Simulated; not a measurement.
**C_i (6-fold void) (0) in a 54-atom cell of SiC (F-43m)**

One charge state (0) of a self-interstitial in SiC (F-43m), run in a cell of 54 host atoms with 1 C put in.

Method: plane-wave PAW DFT, r2SCAN; relaxation and single points of a defect supercell.

## 1. The structure

The cell holds 55 atoms: 27 Si and 28 C. Its edges and angles: a = 9.242 Å, b = 9.242 Å, c = 9.242 Å, α = 60.0°, β = 60.0°, γ = 60.0°. It derives from SiC (space group F-43m). Nearest the centre at fractional (0.208, 0.208, 0.708): C55 at 0.00 Å, C6 at 1.81 Å, Si23 at 1.81 Å, Si11 at 1.81 Å, C24 at 1.81 Å, C12 at 1.81 Å, Si29 at 1.81 Å, C22 at 2.83 Å.

The host's dielectric constants go in as inputs: 7.06 for the electrons alone, 10.43 with the ions, computed on the host (DFPT, PBEsol, on the r2SCAN cell), and a cell off the functional's own equilibrium shifts the ionic part.

The cell's shortest repeat is 9.2 Å.

The total moment is held at 2 μB.

## 2. Geometry, r2SCAN

Each atom starts 0.05 Å or so off its site in a random direction: a symmetric start keeps its symmetry, and would miss off-centre moves and Jahn–Teller distortions. Forces are taken on a 2×2×2 shifted mesh. The moment is locked at 2 μB to get this spin state; other moments, where tried, are runs of their own.

q0_M2.relax/input.yaml reads:

```yaml
crystal:
  lattice:
    - [0.0, 6.53488873, 6.53488873]
    - [6.53488873, 0.0, 6.53488873]
    - [6.53488873, 6.53488873, 0.0]
  atoms:
    - { symbol: Si, position: [0.0, 0.0, 0.0] }
    - { symbol: C, position: [0.08333333, 0.08333333, 0.08333333] }
    - { symbol: Si, position: [0.0, 0.0, 0.33333333] }
    - { symbol: C, position: [0.08333333, 0.08333333, 0.41666667] }
    - { symbol: Si, position: [0.0, 0.0, 0.66666667] }
    - { symbol: C, position: [0.08333333, 0.08333333, 0.75] }
    - { symbol: Si, position: [0.0, 0.33333333, 0.0] }
    - { symbol: C, position: [0.08333333, 0.41666667, 0.08333333] }
    - { symbol: Si, position: [0.0, 0.33333333, 0.33333333] }
    - { symbol: C, position: [0.08333333, 0.41666667, 0.41666667] }
    - { symbol: Si, position: [0.0, 0.33333333, 0.66666667] }
    - { symbol: C, position: [0.08333333, 0.41666667, 0.75] }
    - { symbol: Si, position: [0.0, 0.66666667, 0.0] }
    - { symbol: C, position: [0.08333333, 0.75, 0.08333333] }
    - { symbol: Si, position: [0.0, 0.66666667, 0.33333333] }
    - { symbol: C, position: [0.08333333, 0.75, 0.41666667] }
    - { symbol: Si, position: [0.0, 0.66666667, 0.66666667] }
    - { symbol: C, position: [0.08333333, 0.75, 0.75] }
    - { symbol: Si, position: [0.33333333, 0.0, 0.0] }
    - { symbol: C, position: [0.41666667, 0.08333333, 0.08333333] }
    - { symbol: Si, position: [0.33333333, 0.0, 0.33333333] }
    - { symbol: C, position: [0.41666667, 0.08333333, 0.41666667] }
    - { symbol: Si, position: [0.33333333, 0.0, 0.66666667] }
    - { symbol: C, position: [0.41666667, 0.08333333, 0.75] }
    - { symbol: Si, position: [0.33333333, 0.33333333, 0.0] }
    - { symbol: C, position: [0.41666667, 0.41666667, 0.08333333] }
    - { symbol: Si, position: [0.33333333, 0.33333333, 0.33333333] }
    - { symbol: C, position: [0.41666667, 0.41666667, 0.41666667] }
    - { symbol: Si, position: [0.33333333, 0.33333333, 0.66666667] }
    - { symbol: C, position: [0.41666667, 0.41666667, 0.75] }
    - { symbol: Si, position: [0.33333333, 0.66666667, 0.0] }
    - { symbol: C, position: [0.41666667, 0.75, 0.08333333] }
    - { symbol: Si, position: [0.33333333, 0.66666667, 0.33333333] }
    - { symbol: C, position: [0.41666667, 0.75, 0.41666667] }
    - { symbol: Si, position: [0.33333333, 0.66666667, 0.66666667] }
    - { symbol: C, position: [0.41666667, 0.75, 0.75] }
    - { symbol: Si, position: [0.66666667, 0.0, 0.0] }
    - { symbol: C, position: [0.75, 0.08333333, 0.08333333] }
    - { symbol: Si, position: [0.66666667, 0.0, 0.33333333] }
    - { symbol: C, position: [0.75, 0.08333333, 0.41666667] }
    - { symbol: Si, position: [0.66666667, 0.0, 0.66666667] }
    - { symbol: C, position: [0.75, 0.08333333, 0.75] }
    - { symbol: Si, position: [0.66666667, 0.33333333, 0.0] }
    - { symbol: C, position: [0.75, 0.41666667, 0.08333333] }
    - { symbol: Si, position: [0.66666667, 0.33333333, 0.33333333] }
    - { symbol: C, position: [0.75, 0.41666667, 0.41666667] }
    - { symbol: Si, position: [0.66666667, 0.33333333, 0.66666667] }
    - { symbol: C, position: [0.75, 0.41666667, 0.75] }
    - { symbol: Si, position: [0.66666667, 0.66666667, 0.0] }
    - { symbol: C, position: [0.75, 0.75, 0.08333333] }
    - { symbol: Si, position: [0.66666667, 0.66666667, 0.33333333] }
    - { symbol: C, position: [0.75, 0.75, 0.41666667] }
    - { symbol: Si, position: [0.66666667, 0.66666667, 0.66666667] }
    - { symbol: C, position: [0.75, 0.75, 0.75] }
    - { symbol: C, position: [0.208333, 0.208333, 0.708333] }
  host:
    repeats: [3, 3, 3]
    atoms:
      - { symbol: Si, position: [0.0, 0.0, 0.0] }
      - { symbol: C, position: [0.25, 0.25, 0.25] }
basis:
  ecutwfc: 500
  xc_grid: 2
hamiltonian:
  xc: r2scan
  pseudopotentials: { kind: paw, paw: { folder: soft_1 } }
kpoints:
  mp_grid: { grid: [2, 2, 2], shift: [0.5, 0.5, 0.5] }
magnetization:
  spin_polarized: true
  initial_magnetization: 2
  spin_locking: { lock_magnetization: hard }
scf:
  occupations: { method: fixed }
  max_iter: 60
output:
  forces: true
  charged_corrections:
    epsilon: 7.06
    static_epsilon: 10.43
    defect_position: [0.208333, 0.208333, 0.708333]
relax:
  f_tol: 0.02
  max_steps: 80
  random_displacement: { amplitude: 0.05, seed: 6894 }
checkpoint:
  write: "../q0_M2.relax.run"
  compress: false
  write_wavefunctions: true
  write_every: 100000
```

Command:

```console
> dft run input.yaml --threads 4 --pin off --max-ram 7536MiB --backend cpu --events-out ev --progress --plain --runs-dir out
```

Numbers of over 12 decimals in the logs are rounded to 6 here.

Output:

```text
[... repeated set-up lines and file paths are left out, and long positions are rounded to six places ...]
Warning: This run holds its total moment fixed (magnetization.spin_locking.lock_magnetization: hard) and mixes its density by anderson or broyden (scf.mixing.algorithm, typed or taken by auto). [...]
Engine: dft, x86_64-unknown-linux-gnu
Pseudopotentials: kind: paw
Pseudopotential: Si, paw, valence charge 4, recommended cutoff 500 eV (meta_gga), soft_1/Si.paw
Pseudopotential: C, paw, valence charge 4, recommended cutoff 500 eV (meta_gga), soft_1/C.paw
Functional definition: r2SCAN
  parameter k0 = 0.174
  parameter k1 = 0.065
  parameter a1 = 4.9479
  exchange = r2scan_x(k0 = k0, k1 = k1, a1 = a1)
  correlation = r2scan_c
Crystal: 55 atoms, lattice volume = 558.142 Å³
Basis set: ecut = 500 eV, 14163 PW (Γ), exchange–correlation on 144×144×144 points (8 copies of the dense FFT grid, shifted against one another)
Bands: 166, of which v1, the nominal top of the filled ones, is band 110 counted from 1 (109 counted from 0)
Symmetry: 1 space group operations
k-points: 4 of 8 (time reversal used)
Non-local potential: Si, projectors of the file, l = 0: 2, l = 1: 2, l = 2: 1
Non-local potential: C, projectors of the file, l = 0: 2, l = 1: 2, l = 2: 1
PAW form: soft (Blöchl's): semilocal exchange-correlation on the pseudo side does not see the compensation charge
PAW frozen core: Si, regenerated for the run's functional (the file was generated under x = pbe(κ = 0.804, μ = 0.219515), c = pbe(β = 0.066725))
PAW frozen core: C, regenerated for the run's functional (the file was generated under x = pbe(κ = 0.804, μ = 0.219515), c = pbe(β = 0.066725))
PAW one-centre angular grid: Si, 302 points (default); XC on 160 Gauss nodes
PAW one-centre angular grid: C, 302 points (default); XC on 219 of its mesh's 2255 points in the sphere
Initial density: superposition of atomic densities (chi_scale 0.1, normalization cell)
Starting moments: Σ|m| = 2 μB on 55 of 55 sites
Initial wavefunctions: pseudopotential atomic-orbital guess
Functional: x = r2scan, c = r2scan; τ floored in thin density (d = 2e-4 eV/Å³)
SCF iter   1: F=—  HF=-24340.343262 eV  |F-HF|=—  |Δ(HF+E_count)|=         —  Δρ=7.31e-2 (↑7.31e-2 ↓7.21e-2)  dr2=1.44e2  dr2_τ=3.85e0  dr2_m=4.34e-1  M=2.000 μB ∫|m|=2.004 μB  β_m=1.20  ethr=3.10e-3  ⟨swp⟩=5.0  Hψ=4647  notcnv=0  defer=422
preconditioner: auto → Resta (q_TF=auto, 2.336 Å⁻¹)  ε∞=3.9  [insulator: Δε(μ)=0.550 eV  Ē_g=13.718 eV  n_scr=112 (ndim 8)  ℏωp=23.3 eV  f_vac=0.000  ε∞_Penn≈3.9]
spin=Collinear: Resta preconditioning applied to the charge; magnetization (m = ρ↑ − ρ↓) channel mixes plain (no charge-response kernel on spin).
SCF iter   2: F=—  HF=-24312.832035 eV  |F-HF|=—  |Δ(HF+E_count)|=    2.75e1  Δρ=4.25e-2 (↑4.22e-2 ↓4.25e-2)  dr2=4.81e1  dr2_τ=1.90e-1  dr2_m=1.01e-2  M=2.000 μB ∫|m|=2.092 μB  β_m=1.20  ethr=3.10e-3  ⟨swp⟩=3.6  Hψ=2350  notcnv=0  defer=428  κ⁻¹=1.0e0(r=1)
SCF iter   3: F=—  HF=-24303.831782 eV  |F-HF|=—  |Δ(HF+E_count)|=    9.00e0  Δρ=1.59e-2 (↑1.58e-2 ↓1.59e-2)  dr2=3.84e0  dr2_τ=2.13e-2  dr2_m=2.33e-2  M=2.000 μB ∫|m|=2.154 μB  β_m=1.20  ethr=3.10e-3  ⟨swp⟩=3.1  Hψ=2114  notcnv=0  defer=429  κ⁻¹=6.4e-2(r=2)
SCF iter   4: F=—  HF=-24304.316952 eV  |F-HF|=—  |Δ(HF+E_count)|=   4.85e-1  Δρ=1.06e-2 (↑1.06e-2 ↓1.05e-2)  dr2=1.42e0  dr2_τ=7.73e-3  dr2_m=1.11e-3  M=2.000 μB ∫|m|=2.091 μB  β_m=1.20  ethr=1.74e-3  ⟨swp⟩=2.9  Hψ=2060  notcnv=0  defer=432  κ⁻¹=4.5e-3(r=3)
SCF iter   5: F=—  HF=-24304.526676 eV  |F-HF|=—  |Δ(HF+E_count)|=   2.10e-1  Δρ=2.75e-3 (↑2.75e-3 ↓2.13e-3)  dr2=9.67e-2  dr2_τ=1.28e-3  dr2_m=8.18e-3  M=2.000 μB ∫|m|=2.062 μB  β_m=1.20  ethr=6.46e-4  ⟨swp⟩=3.2  Hψ=1838  notcnv=0  defer=432  κ⁻¹=3.5e-4(r=4)
SCF iter   6: F=—  HF=-24304.551461 eV  |F-HF|=—  |Δ(HF+E_count)|=   2.48e-2  Δρ=1.02e-3 (↑9.12e-4 ↓1.02e-3)  dr2=2.45e-2  dr2_τ=1.26e-4  dr2_m=2.26e-4  M=2.000 μB ∫|m|=2.078 μB  β_m=1.20  ethr=4.39e-5  ⟨swp⟩=3.5  Hψ=2249  notcnv=0  defer=432  κ⁻¹=1.8e-4(r=5)
SCF iter   7: F=—  HF=-24304.553774 eV  |F-HF|=—  |Δ(HF+E_count)|=   2.31e-3  Δρ=5.48e-4 (↑5.48e-4 ↓4.93e-4)  dr2=3.30e-3  dr2_τ=8.40e-5  dr2_m=2.66e-4  M=2.000 μB ∫|m|=2.076 μB  β_m=1.20  ethr=1.11e-5  ⟨swp⟩=3.2  Hψ=1844  notcnv=0  defer=432  κ⁻¹=8.3e-5(r=6)
SCF iter   8: F=—  HF=-24304.554790 eV  |F-HF|=—  |Δ(HF+E_count)|=   1.02e-3  Δρ=3.46e-4 (↑3.45e-4 ↓3.46e-4)  dr2=1.44e-3  dr2_τ=1.14e-5  dr2_m=1.98e-6  M=2.000 μB ∫|m|=2.073 μB  β_m=1.20  ethr=1.50e-6  ⟨swp⟩=2.5  Hψ=1882  notcnv=0  defer=432  κ⁻¹=5.1e-6(r=7)
SCF iter   9: F=—  HF=-24304.555298 eV  |F-HF|=—  |Δ(HF+E_count)|=   5.08e-4  Δρ=9.77e-5 (↑9.77e-5 ↓9.10e-5)  dr2=1.29e-4  dr2_τ=1.22e-6  dr2_m=4.74e-6  M=2.000 μB ∫|m|=2.074 μB  β_m=1.20  ethr=6.56e-7  ⟨swp⟩=2.0  Hψ=1926  notcnv=0  defer=432  κ⁻¹=6.9e-7(r=8)
SCF iter  10: F=—  HF=-24304.555368 eV  |F-HF|=—  |Δ(HF+E_count)|=   7.01e-5  Δρ=3.33e-5 (↑3.17e-5 ↓3.33e-5)  dr2=2.12e-5  dr2_τ=1.14e-7  dr2_m=3.21e-7  M=2.000 μB ∫|m|=2.074 μB  β_m=1.20  ethr=5.86e-8  ⟨swp⟩=2.0  Hψ=1810  notcnv=0  defer=432  κ⁻¹=4.3e-7(r=8)
SCF iter  11: F=-24304.555368 eV  HF=-24304.555369 eV  |F-HF|=1.16e-6  |Δ(HF+E_count)|=   8.19e-7  Δρ=1.44e-5 (↑1.44e-5 ↓1.41e-5)  dr2=3.50e-6  dr2_τ=2.12e-8  dr2_m=1.23e-7  M=2.000 μB ∫|m|=2.073 μB  ethr=4.55e-9  ⟨swp⟩=4.0  Hψ=3784  notcnv=0
SCF 1 converged in 11 iterations: F = -24304.555368 eV  dr2 = 3.50e-6
  greatest PAW one-centre occupation: 0.794 electrons in one spin orbital (limit 2), on the C atom at site 54 (counted from 0), in its partial waves of l = 0
relax step   1: F+E_penalty+E_count = -24304.55536798 eV  Δ(F+E_penalty+E_count) = +0.000e0 eV  max|allowed force component| = 6.214e0 eV/Å  Δτ_max = 0.0000 Å  (11 SCF iters, dr2 threshold 1.00e-5 eV, accepted)
[... the SCF cycles and remarks between the steps are left out from here to the last step ...]
relax step   2: F+E_penalty+E_count = -24306.88674037 eV  Δ(F+E_penalty+E_count) = -2.331e0 eV  max|allowed force component| = 3.472e0 eV/Å  Δτ_max = 0.0977 Å  (8 SCF iters, dr2 threshold 1.00e-4 eV, accepted)
relax step   3: F+E_penalty+E_count = -24308.32823837 eV  Δ(F+E_penalty+E_count) = -1.441e0 eV  max|allowed force component| = 1.065e0 eV/Å  Δτ_max = 0.2000 Å  (8 SCF iters, dr2 threshold 1.00e-4 eV, accepted)
relax step   4: F+E_penalty+E_count = -24308.53297541 eV  Δ(F+E_penalty+E_count) = -2.047e-1 eV  max|allowed force component| = 3.024e0 eV/Å  Δτ_max = 0.1951 Å  (8 SCF iters, dr2 threshold 1.00e-4 eV, accepted)
[...]
relax step  13: F+E_penalty+E_count = -24310.47581462 eV  Δ(F+E_penalty+E_count) = -6.434e-4 eV  max|allowed force component| = 5.697e-2 eV/Å  Δτ_max = 0.0063 Å  (8 SCF iters, accepted)
relax step  14: F+E_penalty+E_count = -24310.47489242 eV  Δ(F+E_penalty+E_count) = +9.222e-4 eV  max|allowed force component| = 6.325e-2 eV/Å  Δτ_max = 0.0409 Å  (8 SCF iters, dr2 threshold 8.08e-7 eV, rejected (line search))
SCF iter   1: F=—  HF=-24310.472113 eV  |F-HF|=—  |Δ(HF+E_count)|=         —  Δρ=8.86e-4 (↑8.86e-4 ↓8.06e-4)  dr2=8.90e-3  dr2_τ=2.29e-3  dr2_m=1.35e-3  M=2.000 μB ∫|m|=2.095 μB  β_m=1.20  ethr=4.05e-5  ⟨swp⟩=5.5  Hψ=2672  notcnv=0  defer=432
SCF iter   2: F=—  HF=-24310.477697 eV  |F-HF|=—  |Δ(HF+E_count)|=   5.58e-3  Δρ=4.99e-4 (↑4.99e-4 ↓4.42e-4)  dr2=4.33e-3  dr2_τ=7.70e-6  dr2_m=2.96e-5  M=2.000 μB ∫|m|=2.095 μB  β_m=1.20  ethr=4.04e-6  ⟨swp⟩=2.9  Hψ=2297  notcnv=0  defer=432  κ⁻¹=1.0e0(r=1)
SCF iter   3: F=—  HF=-24310.476846 eV  |F-HF|=—  |Δ(HF+E_count)|=   8.51e-4  Δρ=2.73e-4 (↑2.60e-4 ↓2.73e-4)  dr2=1.34e-3  dr2_τ=1.96e-6  dr2_m=4.94e-6  M=2.000 μB ∫|m|=2.095 μB  β_m=1.20  ethr=1.97e-6  ⟨swp⟩=2.2  Hψ=1718  notcnv=0  defer=430  κ⁻¹=1.5e-1(r=2)
SCF iter   4: F=—  HF=-24310.476617 eV  |F-HF|=—  |Δ(HF+E_count)|=   2.29e-4  Δρ=7.79e-5 (↑7.41e-5 ↓7.79e-5)  dr2=8.63e-5  dr2_τ=7.00e-7  dr2_m=3.75e-6  M=2.000 μB ∫|m|=2.095 μB  β_m=1.20  ethr=6.09e-7  ⟨swp⟩=2.4  Hψ=1793  notcnv=0  defer=415  κ⁻¹=1.1e-2(r=3)
SCF iter   5: F=—  HF=-24310.476408 eV  |F-HF|=—  |Δ(HF+E_count)|=   2.09e-4  Δρ=3.95e-5 (↑3.86e-5 ↓3.95e-5)  dr2=2.24e-5  dr2_τ=1.29e-7  dr2_m=2.73e-7  M=2.000 μB ∫|m|=2.095 μB  β_m=1.20  ethr=3.92e-8  ⟨swp⟩=2.5  Hψ=1822  notcnv=0  defer=400  κ⁻¹=3.2e-3(r=4)
SCF iter   6: F=—  HF=-24310.476414 eV  |F-HF|=—  |Δ(HF+E_count)|=   5.73e-6  Δρ=2.11e-5 (↑1.76e-5 ↓2.11e-5)  dr2=3.99e-6  dr2_τ=3.98e-8  dr2_m=1.82e-7  M=2.000 μB ∫|m|=2.095 μB  β_m=1.20  ethr=1.02e-8  ⟨swp⟩=2.0  Hψ=1812  notcnv=0  defer=400  κ⁻¹=5.5e-4(r=5)
SCF iter   7: F=—  HF=-24310.476416 eV  |F-HF|=—  |Δ(HF+E_count)|=   2.27e-6  Δρ=1.05e-5 (↑1.05e-5 ↓1.05e-5)  dr2=1.38e-6  dr2_τ=9.63e-9  dr2_m=4.02e-9  M=2.000 μB ∫|m|=2.095 μB  β_m=1.20  ethr=1.81e-9  ⟨swp⟩=2.0  Hψ=1815  notcnv=0  defer=400  κ⁻¹=8.9e-5(r=6)
SCF iter   8: F=—  HF=-24310.476417 eV  |F-HF|=—  |Δ(HF+E_count)|=   6.43e-7  Δρ=3.03e-6 (↑3.03e-6 ↓2.74e-6)  dr2=9.47e-8  dr2_τ=1.89e-9  dr2_m=7.03e-9  M=2.000 μB ∫|m|=2.095 μB  β_m=1.20  ethr=4.55e-11  ⟨swp⟩=3.1  Hψ=4716  notcnv=0  κ⁻¹=2.0e-5(r=7)
SCF iter   9: F=-24310.476417 eV  HF=-24310.476417 eV  |F-HF|=1.00e-8  |Δ(HF+E_count)|=   8.20e-8  Δρ=1.30e-6 (↑1.30e-6 ↓1.17e-6)  dr2=2.51e-8  dr2_τ=2.07e-10  dr2_m=4.28e-10  M=2.000 μB ∫|m|=2.095 μB  ethr=4.30e-11  ⟨swp⟩=4.0  Hψ=3777  notcnv=0
SCF 15 converged in 9 iterations: F = -24310.476417 eV  dr2 = 2.51e-8
relax step  15: F+E_penalty+E_count = -24310.47641680 eV  Δ(F+E_penalty+E_count) = -6.022e-4 eV  max|allowed force component| = 1.757e-2 eV/Å  Δτ_max = 0.0160 Å  (9 SCF iters, accepted)
NSCF: frozen V_eff on 4 k-points
the band table was solved once a step of the walk had ended and its energy, with any forces and stress, was formed, with the checks that follow a solve (7578 applications of the Hamiltonian). They found nothing against the state; [...]
iter 1 solved again at ethr=1.14e-11 eV; its pass at ethr=3.10e-3 eV (dr2=2.50e-8 eV) is discarded
SCF iter   1: F=—  HF=-24310.476417 eV  |F-HF|=—  |Δ(HF+E_count)|=         —  Δρ=1.31e-6 (↑1.31e-6 ↓1.17e-6)  dr2=2.51e-8  dr2_τ=2.07e-10  dr2_m=4.30e-10  M=2.000 μB ∫|m|=2.095 μB  β_m=1.20  ethr=1.14e-11  ⟨swp⟩=1.0  Hψ=3688  notcnv=0
SCF iter   2: F=-24310.476417 eV  HF=-24310.476417 eV  |F-HF|=7.26e-9  |Δ(HF+E_count)|=   7.24e-9  Δρ=9.05e-7 (↑9.05e-7 ↓8.95e-7)  dr2=1.30e-8  dr2_τ=8.28e-11  dr2_m=1.44e-11  M=2.000 μB ∫|m|=2.095 μB  ethr=1.14e-11  ⟨swp⟩=3.0  Hψ=2930  notcnv=0
SCF 16 converged in 2 iterations: F = -24310.476417 eV  dr2 = 1.30e-8
NSCF: frozen V_eff on 4 k-points
the band table was solved once a step of the walk had ended and its energy, with any forces and stress, was formed, with the checks that follow a solve (4946 applications of the Hamiltonian). They found nothing against the state; [...]
SCF converged after 2 iterations
Stability not checked: this state was not tested for a lower state beside it, because the mixer in use, unlike msr1, does not test its closes by its own steps (another_mixer; see scf.mixing.algorithm and scf.lower_state_search)
Magnetization: 2.0000 μB (111.0000 up, 109.0000 down)
Absolute magnetization: 2.0952 μB (∫|ρ↑−ρ↓|, with the PAW one-centre terms)
Spin contamination: 0.0137 ħ² per cell (⟨S²⟩ above its minimum at these occupations)
Per-site moments (μB) at R_I (Å): [(0.000504732, 0.775971), (0.000778214, 0.778414), (0.000859073, 0.776896), [... 52 left out ...]
Free energy (F): -24310.476417 eV
Harris-Foulkes:  -24310.476417 eV  (|F-HF|=7.26e-9)
Internal energy: -24310.476417 eV  (E = F + TS)
E sigma→0 (E₀):  -24310.476417 eV
Fermi energy:    11.300962 (↑ 11.300962, ↓ 9.346317) eV
--- Per-component energies (eV) ---
  E_band       = 721.494292
  E_kinetic    = 3728.623698
  E_local      = -2691.993506  (includes V_loc(G=0)·N_el)
  E_nonlocal   = 1218.790507
  E_hartree    = 917.100508
  E_xc         = -2793.841610
  E_vxc        = -3256.164620  (∫ρ·V_xc dr)
  E_paw        = -16841.888523  (= ΣΔE_a)
  E_vpaw       = -263.714319  (= ΣTr[D̂ρ^β])
  E_aug_tail   = 0.000397  (compensation charges beyond the density's cutoff)
  E_vtau       = 151.750827  (kinetic-family band-sum trace: ∫τ·v_τ [+ j·A + Jᵃ·Aᵃ] dr)
  E_ewald      = -7844.510526
  E_core_change = -2.757362  (= ΣΔE_core)
  E_smearing   = -0.000000  (= −TS)
  E_closure    = -0.000000  (closes the sum)
  Σ components = -24310.476417   (vs F -24310.476417, Δ=0.00e0)
--- Forces (eV/Å), atoms counted from 1 ---
  atom   1  Si     0.00212005     0.00705019    -0.00304504
  atom   2  C     -0.00109198    -0.00358412     0.00463762
  [... 3 atoms left out ...]
  atom   6  C     -0.00264515     0.00186088    -0.01018791
  [... 3 atoms left out ...]
  atom  10  C     -0.00391445    -0.00801078     0.00059907
  atom  11  Si    -0.00843207    -0.01301077    -0.01123114
  atom  12  C      0.00361019     0.01745113    -0.00870889
  [... 9 atoms left out ...]
  atom  22  C     -0.00050683    -0.00204306    -0.00155532
  atom  23  Si    -0.00236198     0.00742160     0.00049808
  atom  24  C      0.00259097     0.00312757     0.00289074
  [... 4 atoms left out ...]
  atom  29  Si     0.00436241     0.00606473    -0.00095123
  [... 25 atoms left out ...]
  atom  55  C     -0.00356715     0.00809223     0.01280311
  max |Σ_I F_I| component: 7.44e-3 eV/Å
--- Band table (eV; the first three rows and the last of 8) ---
  k-point 0 ↑: bands = ["-7.0232", "-6.1248", "-5.4311", "-4.9078", [... 158 left out ...] "18.4121", "18.5069", "18.6349", "18.6861"]
  k-point 1 ↑: bands = ["-6.8733", "-6.1116", "-5.7650", "-5.3924", [... 158 left out ...] "18.1981", "18.3217", "18.3832", "18.4213"]
  [... further k-points left out ...]
--- Relaxed structure (15 steps of the walk, 12 accepted, 0 SCFs on fresh bases) ---
  F+E_penalty+E_count = -24310.47641680 eV   max|allowed force component| = 1.757e-2 eV/Å
  atoms:
    - { symbol: Si, position: [0.002078, -0.001677, -0.001709] }
    - { symbol: C, position: [0.084657, 0.084550, 0.080880] }
    [... 3 atoms left out ...]
    - { symbol: C, position: [0.086679, 0.070603, 0.749298] }
    [... 3 atoms left out ...]
    - { symbol: C, position: [0.086110, 0.413248, 0.408524] }
    - { symbol: Si, position: [0.002217, 0.314239, 0.651987] }
    - { symbol: C, position: [0.042504, 0.466965, 0.799625] }
    [... 9 atoms left out ...]
    - { symbol: C, position: [0.419010, 0.079524, 0.416292] }
    - { symbol: Si, position: [0.336975, -0.007360, 0.666430] }
    - { symbol: C, position: [0.426515, 0.070181, 0.750262] }
    [... 4 atoms left out ...]
    - { symbol: Si, position: [0.359781, 0.314253, 0.653361] }
    [... 25 atoms left out ...]
    - { symbol: C, position: [0.133312, 0.355760, 0.703404] }
```

It took 11 min on 4 threads of Intel Xeon Platinum 8259CL at 2.50GHz (Skylake/Cascade Lake), shared host; peak memory 3.4 GiB.

[end of part 1 of 2]

[Logs are printed without paths, hosts, clocks, repeated set-up lines and the standing remarks that a program may print on its own settings, such as how far it seeks lower states.]

[Hosts, paths, dates, database ids (printed as entryN), source tags and the programs' standing remarks are cut or masked in the printed files.]

[A defect's name tells the site on which it was built; relaxed atoms can leave that site.]

[For some hosts the program warned that the k-mesh of the response run may be too coarse for force constants and the static dielectric constant; such warnings are not shown here.]
